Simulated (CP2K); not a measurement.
# Core excitations of 2-fluoropyridine, part 3 of 3

Where do the core excitations of 2-fluoropyridine lie (C K edge), and which settings decide that?

CP2K 2026.2; core excitations of 2-fluoropyridine by linear-response TDDFT with core-valence separation.

So far. Step 4 (GW2X correction, C K edge): Against PBEh(45%) in aug-cc-pVDZ, the leading lines move by +5.86 eV (C2, to 289.76), +5.79 eV (C3, to 287.31), +5.89 eV (C4, to 287.11), +5.82 eV (C5, to 287.45) and +5.79 eV (C6, to 287.51). Step 7 (Full TDDFT, C K edge): Against PBEh(45%) in aug-cc-pVDZ, the leading lines stay where they were.

## 8. Scalar relativity, C K edge

Level of this step: core excitations by linear-response TDDFT with core-valence separation, all-electron GAPW, PBEh(45%) (CP2K).

Changed: relativity from none to ZORA.

The input, run.inp:

```
&GLOBAL
  PROJECT mol
  RUN_TYPE ENERGY
  PRINT_LEVEL LOW
  PREFERRED_DIAG_LIBRARY SCALAPACK
&END GLOBAL
&FORCE_EVAL
  &DFT
    BASIS_SET_FILE_NAME EMSL_BASIS_SETS
    POTENTIAL_FILE_NAME POTENTIAL
    AUTO_BASIS RI_XAS MEDIUM
    CHARGE 0
    &MGRID
      CUTOFF 300
      REL_CUTOFF 50
      NGRIDS 5
    &END MGRID
    &QS
      METHOD GAPW
    &END QS
    &POISSON
      PERIODIC NONE
      PSOLVER WAVELET
    &END POISSON
    &SCF
      SCF_GUESS ATOMIC
      EPS_SCF 1.0E-07
      MAX_SCF 60
    &END SCF
    &RELATIVISTIC
      METHOD ZORA
      ZORA_TYPE MP
      TRANSFORMATION ATOM
    &END RELATIVISTIC
    &XC
      &XC_FUNCTIONAL
        &HYB_GGA_XC_PBEH
          _BETA 0.45
        &END HYB_GGA_XC_PBEH
      &END XC_FUNCTIONAL
      &HF
        FRACTION 0.45
        &MEMORY
          MAX_MEMORY 6000
        &END MEMORY
      &END HF
    &END XC
    &XAS_TDP
      &DONOR_STATES
        DEFINE_EXCITED BY_INDEX
        ATOM_LIST 2 3 4 5 6
        STATE_TYPES 1s 1s 1s 1s 1s
        N_SEARCH 7
        LOCALIZE
      &END DONOR_STATES
      TAMM_DANCOFF T
      N_EXCITED 30
      GRID C 150 200
      &KERNEL
        RI_REGION 3
        &XC_FUNCTIONAL
          &HYB_GGA_XC_PBEH
            _BETA 0.45
          &END HYB_GGA_XC_PBEH
        &END XC_FUNCTIONAL
        &EXACT_EXCHANGE
          FRACTION 0.45
        &END EXACT_EXCHANGE
      &END KERNEL
    &END XAS_TDP
    &LOCALIZE
    &END LOCALIZE
  &END DFT
  &SUBSYS
    &CELL
      ABC 13 13 13
      PERIODIC NONE
    &END CELL
    &TOPOLOGY
      &CENTER_COORDINATES
      &END CENTER_COORDINATES
    &END TOPOLOGY
    &COORD
      F     2.617517   -0.902338   -0.071638
      C     1.301478   -0.546226   -0.041227
      C     0.997923    0.815540    0.024724
      C    -0.353735    1.149844    0.057892
      C    -1.310117    0.128113    0.024271
      C    -0.868725   -1.192526   -0.044762
      N     0.436515   -1.539598   -0.078674
      H     1.790726    1.560462    0.047050
      H    -0.656317    2.195574    0.108723
      H    -2.375280    0.351251    0.049996
      H    -1.579985   -2.020097   -0.076354
    &END COORD
    &KIND F
      BASIS_SET aug-cc-pVDZ
      POTENTIAL ALL
    &END KIND
    &KIND C
      BASIS_SET aug-cc-pVDZ
      POTENTIAL ALL
    &END KIND
    &KIND N
      BASIS_SET aug-cc-pVDZ
      POTENTIAL ALL
    &END KIND
    &KIND H
      BASIS_SET aug-cc-pVDZ
      POTENTIAL ALL
    &END KIND
  &END SUBSYS
&END FORCE_EVAL
```

On the command line:

```console
$ OMP_NUM_THREADS=2 cp2k.psmp -i run.inp -o run.out
```

Numbers of over 12 decimals in the logs are rounded to 6 here.

Log:

```text
 [... SCF ...]
 Total energy:                                              -347.467223
 [...]
  # Start of calculations for donor state of type 1s for atom   4 of kind C
    The following localized MO(s) have been associated with the donor state(s)
    based on the overlap with the components of a minimal STO basis:
                                             Spin   MO index     overlap(sum)
                                                1          5          0.96564
[...]
Mulliken population analysis retricted to the associated MO(s) yields:
                                                  Spin  MO index     charge
                                                     1         6      0.966
    Calculations done:
    First singlet XAS excitation energy (eV):                281.736588
  !===========================================================================!
  !     End of TDDFPT driven X-rays absorption spectroscopy calculations      !
  !===========================================================================!
 ENERGY| Total FORCE_EVAL ( QS ) energy [hartree]           -347.467223
```

Run time: 91 s. Hardware: 2 threads of Arm Neoverse V1, shared host; peak memory 2.1 GiB.

Against PBEh(45%) in aug-cc-pVDZ, the leading lines move by +0.28 eV (C2, to 284.18), +0.22 eV (C3, to 281.74), +0.21 eV (C4, to 281.43), +0.19 eV (C5, to 281.82) and +0.26 eV (C6, to 281.98).

## 9. A changed run, C K edge

In this try the input is made faulty on purpose, to show what that does.

The input, run.inp:

```
&GLOBAL
  PROJECT mol
  RUN_TYPE ENERGY
  PRINT_LEVEL LOW
  PREFERRED_DIAG_LIBRARY SCALAPACK
&END GLOBAL
&FORCE_EVAL
  &DFT
    BASIS_SET_FILE_NAME EMSL_BASIS_SETS
    POTENTIAL_FILE_NAME POTENTIAL
    AUTO_BASIS RI_XAS MEDIUM
    CHARGE 0
    &MGRID
      CUTOFF 300
      REL_CUTOFF 50
      NGRIDS 5
    &END MGRID
    &QS
      METHOD GAPW
    &END QS
    &POISSON
      PERIODIC NONE
      PSOLVER WAVELET
    &END POISSON
    &SCF
      SCF_GUESS ATOMIC
      EPS_SCF 1.0E-07
      MAX_SCF 3
    &END SCF
    &XC
      &XC_FUNCTIONAL
        &HYB_GGA_XC_PBEH
          _BETA 0.45
        &END HYB_GGA_XC_PBEH
      &END XC_FUNCTIONAL
      &HF
        FRACTION 0.45
        &MEMORY
          MAX_MEMORY 6000
        &END MEMORY
      &END HF
    &END XC
    &XAS_TDP
      &DONOR_STATES
        DEFINE_EXCITED BY_INDEX
        ATOM_LIST 2 3 4 5 6
        STATE_TYPES 1s 1s 1s 1s 1s
        N_SEARCH 7
        LOCALIZE
      &END DONOR_STATES
      TAMM_DANCOFF T
      N_EXCITED 30
      GRID C 150 200
      &KERNEL
        RI_REGION 3
        &XC_FUNCTIONAL
          &HYB_GGA_XC_PBEH
            _BETA 0.45
          &END HYB_GGA_XC_PBEH
        &END XC_FUNCTIONAL
        &EXACT_EXCHANGE
          FRACTION 0.45
        &END EXACT_EXCHANGE
      &END KERNEL
    &END XAS_TDP
    &LOCALIZE
    &END LOCALIZE
  &END DFT
  &SUBSYS
    &CELL
      ABC 13 13 13
      PERIODIC NONE
    &END CELL
    &TOPOLOGY
      &CENTER_COORDINATES
      &END CENTER_COORDINATES
    &END TOPOLOGY
    &COORD
      F     2.617517   -0.902338   -0.071638
      C     1.301478   -0.546226   -0.041227
      C     0.997923    0.815540    0.024724
      C    -0.353735    1.149844    0.057892
      C    -1.310117    0.128113    0.024271
      C    -0.868725   -1.192526   -0.044762
      N     0.436515   -1.539598   -0.078674
      H     1.790726    1.560462    0.047050
      H    -0.656317    2.195574    0.108723
      H    -2.375280    0.351251    0.049996
      H    -1.579985   -2.020097   -0.076354
    &END COORD
    &KIND F
      BASIS_SET aug-cc-pVDZ
      POTENTIAL ALL
    &END KIND
    &KIND C
      BASIS_SET aug-cc-pVDZ
      POTENTIAL ALL
    &END KIND
    &KIND N
      BASIS_SET aug-cc-pVDZ
      POTENTIAL ALL
    &END KIND
    &KIND H
      BASIS_SET aug-cc-pVDZ
      POTENTIAL ALL
    &END KIND
  &END SUBSYS
&END FORCE_EVAL
```

Log:

```text
[banner, memory and clock lines left out]
 [... set-up lines ...]
 [... banner ...]
 TOTAL NUMBERS AND MAXIMUM NUMBERS
  Total number of            - Atomic kinds:                                   4
                             - Atoms:                                         11
                             - Shell sets:                                    76
                             - Shells:                                        83
                             - Primitive Cartesian functions:                147
                             - Cartesian basis functions:                    211
                             - Spherical basis functions:                    197
  Maximum angular momentum of the orbital basis functions:                     2
 SCF PARAMETERS         Density guess:                                    ATOMIC
                        max_scf:                                               3
                        max_scf_history:                                       0
                        max_diis:                                              4
                        eps_scf:                                        1.00E-07
                        eps_scf_history:                                0.00E+00
                        eps_diis:                                       1.00E-01
                        eps_eigval:                                     1.00E-05
                        level_shift [a.u.]:                             0.000000
                        Mixing method:                           DIRECT_P_MIXING
                        No outer SCF
 Extrapolation method: initial_guess
 Number of electrons:                                                         50
 Number of occupied orbitals:                                                 25
 Number of molecular orbitals:                                                25
 Number of orbital functions:                                                197
 Number of independent orbital functions:                                    197
 SCF WAVEFUNCTION OPTIMIZATION
  Step     Update method      Time    Convergence         Total energy    Change
     1 P_Mix/Diag. 0.40E+00   18.0     1.34627705      -349.2611206453 -3.49E+02
     2 P_Mix/Diag. 0.40E+00    2.9     0.79443554      -348.2031159522  1.06E+00
     3 P_Mix/Diag. 0.40E+00    2.9     0.46788424      -347.7155560505  4.88E-01
  Leaving inner SCF loop after reaching     3 steps.
  Electronic density on regular grids:        -35.7971891018       14.2028108982
  Core density on regular grids:               50.0000000000       -0.0000000000
  Hard and soft densities (Lebedev):         -268.0829447509     -253.8801342891
  Total Rho_soft + Rho1_hard - Rho1_soft      -49.9999995635
  Total charge density (r-space):               0.0000004365
  Total Rho_soft + Rho0_soft (g-space):         0.0000002854
  Overlap energy of the core charge distribution:               9.39362e-06
  Self energy of the core charge distribution:               -303.568595
  Core Hamiltonian energy:                                    -48.175691
  Hartree energy:                                              98.617014
  Exchange-correlation energy:                                 -9.675810
  Hartree-Fock Exchange energy:                               -19.674713
  GAPW| Exc from hard and soft atomic rho1:                   -16.024055
  GAPW| local Eh = 1 center integrals:                        -49.213715
  Total energy:                                              -347.715556
 *******************************************************************************
 *   ___                                                                       *
 *  /   \                                                                      *
 * [ABORT]                                                                     *
 *  \___/     SCF run NOT converged. To continue the calculation regardless,   *
 *    |             please set the keyword IGNORE_CONVERGENCE_FAILURE.         *
 *  O/|                                                                        *
 * /| |                                                                        *
 * / \                                                            qs_scf.F:702 *
 *******************************************************************************
```

The job ended after 26 s (2 threads; peak memory 1.9 GiB).

No converged result was reached; the numbers in the log don't describe the system.

The fault put into the input: the SCF is cut at three steps.

## 10. The C K edge level by level

| level | exact exchange (%) | C2 (eV) | C3 (eV) | C4 (eV) | C5 (eV) | C6 (eV) |
| --- | --- | --- | --- | --- | --- | --- |
| PBE0 | 25 | 278.46 | 275.76 | 275.71 | 275.97 | 276.23 |
| PBEh(45%) | 45 | 283.90 | 281.52 | 281.22 | 281.63 | 281.72 |
| PBEh(45%) + GW2X | 45 | 289.76 | 287.31 | 287.11 | 287.45 | 287.51 |

Leading lines.

## 11. Results

```yaml
c_1s_ionisation_energy_pbeh_45_gw2x: C2 295.38, C3 292.57, C4 293.01, C5 292.44 and C6 293.34 eV
c_k_edge_leading_lines_pbeh_45_gw2x: C2 289.76 eV, C3 287.31 eV, C4 287.11 eV, C5 287.45 eV and C6 287.51 eV
```

What this shows: ZORA raises the C K line by 0.28 eV in this basis. At the C K edge the leading line of C2 moves from 278.5 eV (PBE0) to 283.9 eV (PBEh(45%)); with GW2X it lies at 289.8 eV (PBEh(45%)). At PBEh(45%) + GW2X the leading lines run from C4 (bonded to 2 C and H) to C2 (bonded to C, F and N) over 2.65 eV. Lines are vertical, at one geometry, with no vibrational structure. GW2X ionisation energies and lines can be off by 1 to 2 eV either way, and a good line position may hide errors that cancel. These values hold no scalar relativity, about 0.1 eV for C 1s. Rydberg lines, and the discretised continuum above threshold, depend on the basis and the box.

[Banner, clock and machine lines of the logs are left out without a mark of their own.]

[Logs are printed without paths, hosts, clocks, repeated set-up lines and the standing remarks that a program may print on its own settings, such as how far it seeks lower states.]

[Hosts, paths, dates, database ids (printed as entryN), source tags and the programs' standing remarks are cut or masked in the printed files.]
